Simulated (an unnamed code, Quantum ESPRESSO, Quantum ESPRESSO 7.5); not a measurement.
# Complex bands of CaF2, fluorite type, lattice constant set to 5.417 Å

Wanted: the complex band structure of CaF2, fluorite type, lattice constant set to 5.417 Å, as for a tunnel barrier.

Program: Quantum ESPRESSO 7.5. Level of theory: plane-wave DFT, LDA, GBRV ultrasoft pseudopotentials (cross-check by the unnamed code with PAW datasets). Results are calculated unless marked as measured.

This is a report of a sequence of runs, with most program output left out.

## Step 1: The starting structure

Symmetry: Fm-3m, No. 225, cubic system. Conventional cell: a = 5.417 Å, b = 5.417 Å, c = 5.417 Å, α = 90.00°, β = 90.00°, γ = 90.00°. Ca has 8 F at 2.35 Å nearest. Nearest to F lie 4 Ca at 2.35 Å. Farther neighbours and most contacts between anions are not listed.

## Step 2: SCF with pw.x

pwcond needs a cell whose third axis lies along the current and stands perpendicular to the other two.

The input, scf.in:

```
&control
  prefix = 'scf'
  outdir = './out'
  pseudo_dir = './pseudo'
  calculation = 'scf'
  tprnfor = .true.
/
&system
  ibrav = 0
  nat = 6
  ntyp = 2
  ecutwfc = 40
  ecutrho = 200
  occupations = 'fixed'
  nbnd = 28
/
&electrons
  conv_thr = 1e-09
  mixing_beta = 0.6
  electron_maxstep = 120
/
ATOMIC_SPECIES
  Ca  40.0780  ca_lda_v1.uspp.F.UPF
  F   18.9984  f_lda_v1.4.uspp.F.UPF
CELL_PARAMETERS angstrom
  3.83039743368753 0.00000000000000 0.00000000000000
  0.00000000000000 3.83039743368753 0.00000000000000
  0.00000000000000 0.00000000000000 5.41700000000000
ATOMIC_POSITIONS crystal
  Ca  0.000000000000 0.000000000000 0.000000000000
  F   0.500000000000 0.000000000000 0.250000000000
  F   0.000000000000 0.500000000000 0.250000000000
  Ca  0.500000000000 0.500000000000 0.500000000000
  F   0.500000000000 0.000000000000 0.750000000000
  F   0.000000000000 0.500000000000 0.750000000000
K_POINTS automatic
  6 6 6 0 0 0
```

The run is started by

```bash
$ OMP_NUM_THREADS=1 mpirun -n 2 pw.x -nk 2 -in scf.in > scf.out
```

Hardware: 2 MPI ranks of AMD EPYC 9R45, shared host.

Read from the output:

* free energy: -4696.4611 eV
* valence top, on the run's zero: 3.181 eV
* conduction bottom, on the run's zero: 10.23 eV
* gap by band count: 7.048 eV

The run needed 10 iterations to bring the estimated error under 1e-09 Ry.

## Step 3: Complex bands with pwcond.x

ikind = 0 solves one period of the crystal for all kz, real and complex, at each energy and k across. ewind and epsproj trim the two-dimensional plane-wave basis; nz1 sets the subslabs.

The input, cbs.in:

```
&inputcond
  outdir = './out'
  prefixl = 'scf'
  band_file = 'cbs'
  ikind = 0
  ewind = 4.0
  epsproj = 1e-05
  nz1 = 7
  energy0 = 9.9
  denergy = -0.3
/
4
  0.00000000 0.00000000 1.00000000
  0.50000000 0.00000000 1.00000000
  0.50000000 0.50000000 1.00000000
  0.25000000 0.00000000 1.00000000
41
```

The run is started by

```bash
$ OMP_NUM_THREADS=1 mpirun -n 2 pwcond.x -in cbs.in > cbs.out
```

Read from the output:

- peak of the smallest κ at the zone centre: 0.505 Å⁻¹
- energy of the peak at the zone centre: 3.3 eV
- peak of the smallest κ at (1/2, 0): 0.7 Å⁻¹
- peak of the smallest κ at (1/2, 1/2): 0.855 Å⁻¹
- peak of the smallest κ at (1/4, 0): 0.597 Å⁻¹

K across = (0, 0) in the cell's reciprocal vectors; values within 0.0025 1/Å of each other count once, columns are sorted by size at each energy, a dash where no further value was kept. Table of Im kz of the slowest decaying states by energy, zero at the highest filled level of the SCF mesh:

| energy (eV) | decay 1 (Å⁻¹) | decay 2 (Å⁻¹) | decay 3 (Å⁻¹) |
| --- | --- | --- | --- |
| -2.10 | 0.934 | 1.36 | 1.38 |
| -1.50 | 0.339 | 0.913 | 1.33 |
| -0.90 | 0.465 | 0.813 | 1.30 |
| -0.30 | 0.391 | 1.27 | 1.85 |
| 0.00 | 0.198 | 0.58 | 1.26 |
| 0.30 | 0.236 | 0.281 | 0.731 |
| 0.90 | 0.379 | 0.386 | 0.886 |
| 1.20 | 0.412 | 0.433 | 0.936 |
| 1.80 | 0.459 | 0.501 | 1.01 |
| 2.40 | 0.488 | 0.549 | 1.06 |
| 3.00 | 0.503 | 0.581 | 1.05 |
| 3.60 | 0.505 | 0.603 | 1.01 |
| 4.20 | 0.494 | 0.616 | 0.955 |
| 4.80 | 0.468 | 0.62 | 0.893 |
| 5.40 | 0.425 | 0.617 | 0.823 |
| 6.00 | 0.357 | 0.606 | 0.74 |
| 6.60 | 0.244 | 0.586 | 0.637 |
| 6.90 | 0.143 | 0.572 | 0.764 |
| 7.50 | 0.394 | 0.534 | 0.714 |
| 8.10 | 0.479 | 0.651 | 0.738 |
| 8.70 | 0.12 | 0.395 | 0.501 |
| 9.30 | 0.24 | 0.371 | 1.05 |
| 9.90 | 0.504 | 0.984 | 1.65 |

K across = (0, 0) in the cell's reciprocal vectors. The Re kz of states that move upwards by energy, zero at the highest filled level of the SCF mesh:

| energy (eV) | channel 1 (Å⁻¹) | channel 2 (Å⁻¹) | channel 3 (Å⁻¹) | channel 4 (Å⁻¹) |
| --- | --- | --- | --- | --- |
| -2.10 | 0.205 | 0.466 | 0.477 | 0.477 |
| -1.20 | -0.573 | -0.431 | - | - |
| -0.30 | -0.253 | -0.0761 | 0.366 | 0.366 |
| 0.00 | -0.0143 | - | - | - |
| 0.60 | - | - | - | - |
| 1.20 | - | - | - | - |
| 2.10 | - | - | - | - |
| 3.00 | - | - | - | - |
| 3.90 | - | - | - | - |
| 4.80 | - | - | - | - |
| 5.70 | - | - | - | - |
| 6.60 | - | - | - | - |
| 7.20 | 0.149 | - | - | - |
| 8.10 | 0.259 | 0.423 | - | - |
| 9.00 | - | - | - | - |
| 9.90 | -0.483 | -0.364 | 0.279 | - |

K across = (1/2, 0) in the cell's reciprocal vectors; values within 0.0025 1/Å of each other count once, columns are sorted by size at each energy, a dash where no further value was kept. Table of Im kz of the slowest decaying states by energy, zero at the highest filled level of the SCF mesh:

| energy (eV) | decay 1 (Å⁻¹) | decay 2 (Å⁻¹) | decay 3 (Å⁻¹) |
| --- | --- | --- | --- |
| -2.10 | 0.575 | 0.578 | 0.583 |
| -1.50 | 0.09 | 1.75 | 1.82 |
| -0.90 | 0.063 | 0.236 | 0.245 |
| -0.30 | 0.569 | 0.635 | - |
| 0.00 | 0.237 | 0.668 | 0.729 |
| 0.30 | 0.35 | 0.74 | 0.801 |
| 0.90 | 0.478 | 0.843 | 0.902 |
| 1.20 | 0.522 | 0.881 | 0.938 |
| 1.80 | 0.586 | 0.94 | 0.991 |
| 2.40 | 0.631 | 0.982 | 1.02 |
| 3.00 | 0.663 | 1.01 | 1.03 |
| 3.60 | 0.685 | 1.03 | 1.03 |
| 4.20 | 0.697 | 1.01 | 1.05 |
| 4.80 | 0.7 | 0.972 | 1.06 |
| 5.40 | 0.692 | 0.93 | 1.06 |
| 6.00 | 0.669 | 0.886 | 1.05 |
| 6.60 | 0.623 | 0.848 | 1.04 |
| 6.90 | 0.59 | 0.832 | 1.03 |
| 7.50 | 0.496 | 0.809 | 1.01 |
| 8.10 | 0.35 | 0.799 | 0.963 |
| 8.70 | 0.816 | 0.882 | 0.917 |
| 9.30 | 0.547 | 0.556 | 0.587 |
| 9.90 | 0.096 | 0.961 | 1.07 |

K across = (1/2, 1/2) in the cell's reciprocal vectors; values within 0.0025 1/Å of each other count once, columns are sorted by size at each energy, a dash where no further value was kept. Table of Im kz of the slowest decaying states by energy, zero at the highest filled level of the SCF mesh:

| energy (eV) | decay 1 (Å⁻¹) | decay 2 (Å⁻¹) | decay 3 (Å⁻¹) |
| --- | --- | --- | --- |
| -2.10 | 0.407 | 1.25 | 1.84 |
| -1.80 | 0.195 | 1.17 | 1.82 |
| -1.50 | 0.295 | 0.299 | 1.08 |
| -1.20 | 0.44 | 0.969 | - |
| -0.90 | 0.533 | 0.819 | 1.75 |
| -0.60 | 0.579 | 0.603 | - |
| -0.30 | 0.174 | 0.657 | 1.70 |
| 0.00 | 0.353 | 0.702 | 1.67 |
| 0.30 | 0.453 | 0.617 | 0.74 |
| 0.60 | 0.525 | 0.771 | 0.788 |
| 0.90 | 0.581 | 0.798 | 0.894 |
| 1.20 | 0.626 | 0.821 | 0.969 |
| 1.50 | 0.663 | 0.84 | 1.03 |
| 1.80 | 0.695 | 0.856 | 1.07 |
| 2.10 | 0.722 | 0.869 | 1.11 |
| 2.40 | 0.746 | 0.879 | 1.13 |
| 2.70 | 0.767 | 0.886 | 1.16 |
| 3.00 | 0.786 | 0.891 | 1.18 |
| 3.30 | 0.802 | 0.893 | 1.19 |
| 3.60 | 0.816 | 0.892 | 1.20 |
| 4.20 | 0.841 | 0.881 | 1.22 |
| 4.50 | 0.851 | 0.87 | 1.23 |
| 4.80 | 0.855 | 0.861 | 1.23 |
| 5.10 | 0.836 | 0.869 | 1.23 |
| 5.40 | 0.812 | 0.877 | 1.23 |
| 5.70 | 0.783 | 0.884 | 1.23 |
| 6.00 | 0.748 | 0.891 | 1.21 |
| 6.30 | 0.706 | 0.897 | 1.20 |
| 6.60 | 0.656 | 0.903 | 1.18 |
| 6.90 | 0.596 | 0.908 | 1.17 |
| 7.20 | 0.52 | 0.914 | 1.16 |
| 7.50 | 0.419 | 0.919 | 1.13 |
| 8.10 | 0.93 | 1.04 | 1.11 |
| 8.40 | 0.171 | 0.174 | 0.935 |
| 8.70 | 0.273 | 0.922 | 0.94 |
| 9.00 | 0.296 | 0.848 | 0.945 |
| 9.30 | 0.277 | 0.516 | 0.95 |
| 9.60 | 0.199 | 0.954 | 1.02 |
| 9.90 | 0.957 | 0.978 | 1.00 |

K across = (1/4, 0) in the cell's reciprocal vectors; values within 0.0025 1/Å of each other count once, columns are sorted by size at each energy, a dash where no further value was kept. Im kz of the slowest decaying states against energy, zero at the highest filled level of the SCF mesh:

| energy (eV) | decay 1 (Å⁻¹) | decay 2 (Å⁻¹) | decay 3 (Å⁻¹) |
| --- | --- | --- | --- |
| -2.10 | 0.509 | 0.835 | 1.07 |
| -1.80 | 0.413 | 0.592 | 0.642 |
| -1.50 | 0.184 | 0.675 | 0.683 |
| -1.20 | 0.337 | 0.607 | 0.649 |
| -0.90 | 0.311 | 0.37 | 0.566 |
| -0.60 | 0.269 | 1.02 | 1.40 |
| -0.30 | 0.477 | 0.626 | 0.975 |
| 0.00 | 0.15 | 0.219 | 0.641 |
| 0.30 | 0.287 | 0.313 | 0.738 |
| 0.60 | 0.367 | 0.377 | 0.807 |
| 0.90 | 0.424 | 0.861 | 1.06 |
| 1.20 | 0.462 | 0.47 | 0.904 |
| 1.50 | 0.492 | 0.506 | 0.94 |
| 1.80 | 0.517 | 0.536 | 0.97 |
| 2.10 | 0.538 | 0.561 | 0.996 |
| 2.40 | 0.555 | 0.582 | 1.02 |
| 2.70 | 0.568 | 0.599 | 1.04 |
| 3.00 | 0.579 | 0.613 | 1.05 |
| 3.30 | 0.587 | 0.625 | 1.07 |
| 3.60 | 0.593 | 0.634 | 1.08 |
| 4.20 | 0.597 | 0.646 | 1.07 |
| 4.50 | 0.595 | 0.648 | 1.03 |
| 4.80 | 0.591 | 0.649 | 1.00 |
| 5.10 | 0.583 | 0.647 | 0.969 |
| 5.40 | 0.572 | 0.643 | 0.935 |
| 5.70 | 0.557 | 0.636 | 0.902 |
| 6.00 | 0.538 | 0.626 | 0.869 |
| 6.30 | 0.512 | 0.612 | 0.836 |
| 6.60 | 0.48 | 0.593 | 0.804 |
| 6.90 | 0.439 | 0.566 | 0.771 |
| 7.20 | 0.386 | 0.528 | 0.722 |
| 7.50 | 0.316 | 0.469 | 0.676 |
| 8.10 | 0.209 | 0.592 | 0.64 |
| 8.40 | 0.55 | 0.6 | 0.776 |
| 8.70 | 0.502 | 0.549 | 0.623 |
| 9.00 | 0.131 | 0.389 | 0.443 |
| 9.30 | 0.227 | 0.364 | 1.06 |
| 9.60 | 0.234 | 0.412 | 1.02 |
| 9.90 | 0.182 | 0.474 | 0.961 |

## Step 4: Complex bands with pwcond.x, with nz1 = 11

A sensitivity test on the input.

cbs.w.in is the input of step 3 with these lines changed:

```diff
@@ -3,3 +3,3 @@
   prefixl = 'scf'
-  band_file = 'cbs'
+  band_file = 'cbs.w'
   ikind = 0
@@ -7,3 +7,3 @@
   epsproj = 1e-05
-  nz1 = 7
+  nz1 = 11
   energy0 = 9.9
```

The run is started by

```bash
$ OMP_NUM_THREADS=1 mpirun -n 2 pwcond.x -in cbs.w.in > cbs.w.out
```

Beside the run it was changed from:

| quantity | this run | unchanged run | difference |
| --- | --- | --- | --- |
| peak of the smallest κ at the zone centre (Å⁻¹) | 0.505 | 0.505 | 0 |
| peak of the smallest κ at (1/2, 0) (Å⁻¹) | 0.7 | 0.7 | 0 |
| peak of the smallest κ at (1/2, 1/2) (Å⁻¹) | 0.855 | 0.855 | 0 |

The physical values in this table stay within 0.05 %.

## Step 5: Cross-check with the unnamed code

A second code with its own PAW datasets, on the same atoms.

Level of this step: plane-wave DFT, LDA, unnamed-code PAW (unnamed code).

The input, input.yaml:

```yaml
crystal:
  lattice:
    - [3.8303974337, 0.0, 0.0]
    - [0.0, 3.8303974337, 0.0]
    - [0.0, 0.0, 5.417]
  atoms:
    - { symbol: Ca, position: [0.0, 0.0, 0.0] }
    - { symbol: F, position: [0.5, 0.0, 0.25] }
    - { symbol: F, position: [0.0, 0.5, 0.25] }
    - { symbol: Ca, position: [0.5, 0.5, 0.5] }
    - { symbol: F, position: [0.5, 0.0, 0.75] }
    - { symbol: F, position: [0.0, 0.5, 0.75] }
kpoints:
  mp_grid: { grid: [6, 6, 6] }
hamiltonian:
  xc: lda
scf:
  occupations: { method: fixed }
  convergence: { dr2_threshold: 1.0e-09 }
output:
  transmission:
    leads: [[0, 0]]
    kpoints: [[0, 0], [0.5, 0], [0.5, 0.5], [0.25, 0]]
    e_range: [-2.1, 9.9]
    de: 0.3
```

The run is started by

```bash
$ dft run input.yaml --threads 2 --pin off --max-ram 4096MiB --backend cpu --events-out ev --progress --plain --runs-dir out
```

Elapsed: 8.1 s, on 2 threads; peak memory 0.48 GiB; 11 s of CPU time.

Numbers from this step:

* free energy: -6733.2527 eV
* gap by band count: 7.071 eV
* symmetry operations: 32
* slowest decay at the grid energy nearest mid-gap: 0.5066 Å⁻¹
* peak of the smallest κ at the zone centre: 0.5070 Å⁻¹
* peak of the smallest κ at (1/2, 0): 0.7017 Å⁻¹
* peak of the smallest κ at (1/2, 1/2): 0.8566 Å⁻¹
* peak of the smallest κ at (1/4, 0): 0.5988 Å⁻¹
* valence top, on the run's zero: 3.134 eV

K across = (0, 0) in the cell's reciprocal vectors; values within 0.0025 1/Å of each other count once, columns are sorted by size at each energy, a dash where no further value was kept. Im kz of the slowest decaying states against energy, zero at the highest filled level of the SCF mesh:

| energy (eV) | decay 1 (Å⁻¹) | decay 2 (Å⁻¹) | decay 3 (Å⁻¹) |
| --- | --- | --- | --- |
| -2.10 | 0.931 | 1.36 | 1.38 |
| -1.50 | 0.338 | 0.911 | 1.33 |
| -0.90 | 0.463 | 0.810 | 1.31 |
| -0.30 | 0.354 | 1.28 | - |
| 0.00 | 0.0199 | 0.200 | 0.587 |
| 0.30 | 0.238 | 0.282 | 0.735 |
| 0.90 | 0.380 | 0.387 | 0.889 |
| 1.20 | 0.413 | 0.434 | 0.938 |
| 1.80 | 0.460 | 0.503 | 1.01 |
| 2.40 | 0.489 | 0.550 | 1.06 |
| 3.00 | 0.504 | 0.582 | 1.06 |
| 3.60 | 0.507 | 0.604 | 1.01 |
| 4.20 | 0.496 | 0.617 | 0.956 |
| 4.80 | 0.471 | 0.622 | 0.894 |
| 5.40 | 0.428 | 0.618 | 0.824 |
| 6.00 | 0.361 | 0.607 | 0.741 |
| 6.60 | 0.251 | 0.587 | 0.638 |
| 6.90 | 0.154 | 0.573 | 0.766 |
| 7.50 | 0.397 | 0.536 | 0.715 |
| 8.10 | 0.481 | 0.653 | 0.739 |
| 8.70 | 0.120 | 0.396 | 0.501 |
| 9.30 | 0.241 | 0.371 | 1.05 |
| 9.90 | 0.505 | 0.985 | - |

K across = (0, 0) in the cell's reciprocal vectors. Re kz of states that move upwards against energy, zero at the highest filled level of the SCF mesh:

| energy (eV) | channel 1 (Å⁻¹) | channel 2 (Å⁻¹) | channel 3 (Å⁻¹) | channel 4 (Å⁻¹) |
| --- | --- | --- | --- | --- |
| -2.10 | 0.204 | 0.465 | 0.472 | 0.472 |
| -1.50 | -0.516 | 0.483 | - | - |
| -1.20 | -0.573 | -0.431 | - | - |
| -0.60 | -0.371 | -0.239 | - | - |
| -0.30 | -0.253 | -0.0736 | 0.403 | 0.403 |
| 0.00 | - | - | - | - |
| 0.30 | - | - | - | - |
| 0.90 | - | - | - | - |
| 1.20 | - | - | - | - |
| 1.80 | - | - | - | - |
| 2.10 | - | - | - | - |
| 2.70 | - | - | - | - |
| 3.30 | - | - | - | - |
| 3.60 | - | - | - | - |
| 4.20 | - | - | - | - |
| 4.50 | - | - | - | - |
| 5.10 | - | - | - | - |
| 5.70 | - | - | - | - |
| 6.00 | - | - | - | - |
| 6.60 | - | - | - | - |
| 6.90 | - | - | - | - |
| 7.50 | 0.256 | - | - | - |
| 8.10 | 0.256 | 0.418 | - | - |
| 8.40 | 0.490 | 0.514 | - | - |
| 9.00 | - | - | - | - |
| 9.30 | 0.325 | 0.562 | - | - |
| 9.90 | -0.486 | -0.360 | 0.281 | - |

K across = (1/2, 0) in the cell's reciprocal vectors; values within 0.0025 1/Å of each other count once, columns are sorted by size at each energy, a dash where no further value was kept. Table of Im kz of the slowest decaying states by energy, zero at the highest filled level of the SCF mesh:

| energy (eV) | decay 1 (Å⁻¹) | decay 2 (Å⁻¹) | decay 3 (Å⁻¹) |
| --- | --- | --- | --- |
| -2.10 | 0.577 | 0.584 | - |
| -1.80 | 0.374 | 0.379 | - |
| -1.20 | 0.103 | 0.144 | - |
| -0.90 | 0.0617 | 0.247 | - |
| -0.30 | 0.571 | 0.638 | - |
| 0.00 | 0.239 | 0.670 | 0.733 |
| 0.30 | 0.352 | 0.742 | 0.804 |
| 0.90 | 0.480 | 0.845 | 0.904 |
| 1.20 | 0.523 | 0.882 | 0.941 |
| 1.50 | 0.558 | 0.914 | 0.970 |
| 2.10 | 0.612 | 0.964 | 1.01 |
| 2.40 | 0.633 | 0.984 | 1.02 |
| 3.00 | 0.665 | 1.01 | 1.04 |
| 3.30 | 0.677 | 1.03 | 1.03 |
| 3.60 | 0.686 | 1.03 | 1.04 |
| 4.20 | 0.698 | 1.01 | 1.05 |
| 4.50 | 0.701 | 0.991 | 1.06 |
| 4.80 | 0.702 | 0.973 | 1.06 |
| 5.40 | 0.694 | 0.931 | 1.06 |
| 5.70 | 0.685 | 0.909 | 1.06 |
| 6.30 | 0.651 | 0.867 | 1.05 |
| 6.60 | 0.625 | 0.849 | 1.04 |
| 6.90 | 0.592 | 0.834 | 1.03 |
| 7.50 | 0.498 | 0.811 | 1.01 |
| 7.80 | 0.435 | 0.804 | 0.989 |
| 8.10 | 0.353 | 0.800 | 0.965 |
| 8.70 | 0.817 | 0.883 | 0.919 |
| 9.00 | 0.782 | 0.801 | 0.849 |
| 9.60 | 0.231 | 0.807 | 0.937 |
| 9.90 | 0.0959 | 0.962 | 1.07 |

K across = (1/2, 1/2) in the cell's reciprocal vectors; values within 0.0025 1/Å of each other count once, columns are sorted by size at each energy, a dash where no further value was kept. Im kz of the slowest decaying states against energy, zero at the highest filled level of the SCF mesh:

| energy (eV) | decay 1 (Å⁻¹) | decay 2 (Å⁻¹) | decay 3 (Å⁻¹) |
| --- | --- | --- | --- |
| -2.10 | 0.408 | 1.25 | - |
| -1.80 | 0.196 | 1.17 | - |
| -1.50 | 0.298 | 1.08 | - |
| -1.20 | 0.442 | 0.969 | - |
| -0.90 | 0.535 | 0.819 | - |
| -0.60 | 0.578 | 0.605 | - |
| -0.30 | 0.176 | 0.659 | - |
| 0.00 | 0.0541 | 0.355 | 0.704 |
| 0.30 | 0.455 | 0.620 | 0.742 |
| 0.60 | 0.526 | 0.773 | 0.791 |
| 0.90 | 0.582 | 0.800 | 0.896 |
| 1.20 | 0.627 | 0.823 | 0.971 |
| 1.50 | 0.664 | 0.842 | 1.03 |
| 1.80 | 0.696 | 0.858 | 1.07 |
| 2.10 | 0.724 | 0.871 | 1.11 |
| 2.40 | 0.747 | 0.881 | 1.14 |
| 2.70 | 0.768 | 0.888 | 1.16 |
| 3.00 | 0.787 | 0.893 | 1.18 |
| 3.30 | 0.803 | 0.895 | 1.19 |
| 3.60 | 0.818 | 0.894 | 1.21 |
| 4.20 | 0.842 | 0.883 | 1.22 |
| 4.50 | 0.853 | 0.872 | 1.23 |
| 4.80 | 0.857 | 0.862 | 1.23 |
| 5.10 | 0.837 | 0.871 | 1.23 |
| 5.40 | 0.813 | 0.879 | 1.23 |
| 5.70 | 0.784 | 0.886 | 1.23 |
| 6.00 | 0.749 | 0.892 | 1.21 |
| 6.30 | 0.707 | 0.898 | 1.20 |
| 6.60 | 0.658 | 0.904 | 1.19 |
| 6.90 | 0.597 | 0.910 | 1.17 |
| 7.20 | 0.522 | 0.915 | 1.16 |
| 7.50 | 0.421 | 0.921 | 1.13 |
| 8.10 | 0.931 | 1.04 | 1.12 |
| 8.40 | 0.171 | 0.937 | 0.987 |
| 8.70 | 0.273 | 0.925 | 0.942 |
| 9.00 | 0.296 | 0.851 | 0.947 |
| 9.30 | 0.277 | 0.523 | 0.952 |
| 9.60 | 0.199 | 0.956 | 1.02 |
| 9.90 | 0.959 | 0.979 | 1.00 |

K across = (1/4, 0) in the cell's reciprocal vectors; values within 0.0025 1/Å of each other count once, columns are sorted by size at each energy, a dash where no further value was kept. Table of Im kz of the slowest decaying states by energy, zero at the highest filled level of the SCF mesh:

| energy (eV) | decay 1 (Å⁻¹) | decay 2 (Å⁻¹) | decay 3 (Å⁻¹) |
| --- | --- | --- | --- |
| -2.10 | 0.507 | 0.837 | 1.08 |
| -1.50 | 0.191 | 0.677 | 0.684 |
| -0.90 | 0.312 | 0.372 | 0.567 |
| -0.30 | 0.479 | 0.630 | 0.976 |
| 0.00 | 0.153 | 0.220 | 0.643 |
| 0.30 | 0.289 | 0.315 | 0.740 |
| 0.90 | 0.425 | 0.863 | 1.06 |
| 1.20 | 0.463 | 0.471 | 0.906 |
| 1.80 | 0.518 | 0.538 | 0.972 |
| 2.40 | 0.556 | 0.583 | 1.02 |
| 3.00 | 0.581 | 0.615 | 1.06 |
| 3.60 | 0.595 | 0.636 | 1.08 |
| 4.20 | 0.599 | 0.647 | 1.07 |
| 4.80 | 0.593 | 0.650 | 1.00 |
| 5.40 | 0.574 | 0.644 | 0.936 |
| 6.00 | 0.540 | 0.628 | 0.870 |
| 6.60 | 0.484 | 0.595 | 0.805 |
| 6.90 | 0.443 | 0.568 | 0.772 |
| 7.50 | 0.322 | 0.471 | 0.677 |
| 8.10 | 0.213 | 0.594 | 0.642 |
| 8.70 | 0.504 | 0.551 | 0.624 |
| 9.30 | 0.226 | 0.366 | 1.06 |
| 9.90 | 0.191 | 0.475 | 0.962 |

## Step 6: A check by hand

T falls as exp(−2κd). With κ = 0.505 1/Å, 10 Å of barrier pass exp(−2 × 0.505 × 10) = 4.1e-5 of that channel, interfaces aside.

## Step 7: Results

| Property | Result |
| --- | --- |
| gap on the SCF mesh | 7.05 eV |
| smallest κ at mid-gap among the four k points, at the zone centre | 0.505 Å⁻¹ |
| peak of the smallest κ in the stop band at the zone centre | 0.505 Å⁻¹ |
| peak of the smallest κ in the stop band at (1/2, 0) | 0.700 Å⁻¹ |
| peak of the smallest κ in the stop band at (1/2, 1/2) | 0.855 Å⁻¹ |
| peak of the smallest κ in the stop band at (1/4, 0) | 0.597 Å⁻¹ |
| energy of the peak at the zone centre, over the highest filled level | 3.30 eV |
| peak at the zone centre by the unnamed code | 0.507 Å⁻¹ |

**Reading.** With a gap of 7.05 eV on the mesh, the smallest κ at mid-gap among the four k points, at the zone centre is 0.505 Å⁻¹ (LDA, GBRV ultrasoft). For a barrier with the Fermi level at mid-gap the slowest state found, at the zone centre, loses a factor of ten in probability every 2.3 Å or so. Stop bands away from the zone centre are mostly wider than the gap, so their peaks can lie above the conduction bottom. At the zone centre pwcond's peak is 0.505 and the unnamed code's 0.507 1/Å, 0 % apart. The cell is the a/√2 one, turned by 45°, with two primitive cells, so X along [001] folds onto kz = 0. A semilocal gap is too small, often by a third to a half and by more in narrow-gap crystals, so real barriers decay faster.

[Logs are printed without paths, hosts, clocks, repeated set-up lines and the standing remarks that a program may print on its own settings, such as how far it seeks lower states.]

[Hosts, paths, dates, database ids (printed as entryN), source tags and the programs' standing remarks are cut or masked in the printed files.]

[Maps of the electrostatic potential energy from the unnamed code leave out the sawtooth potential of an applied field or a dipole correction, so their vacuum need not be flat; planar profiles and work functions include it.]
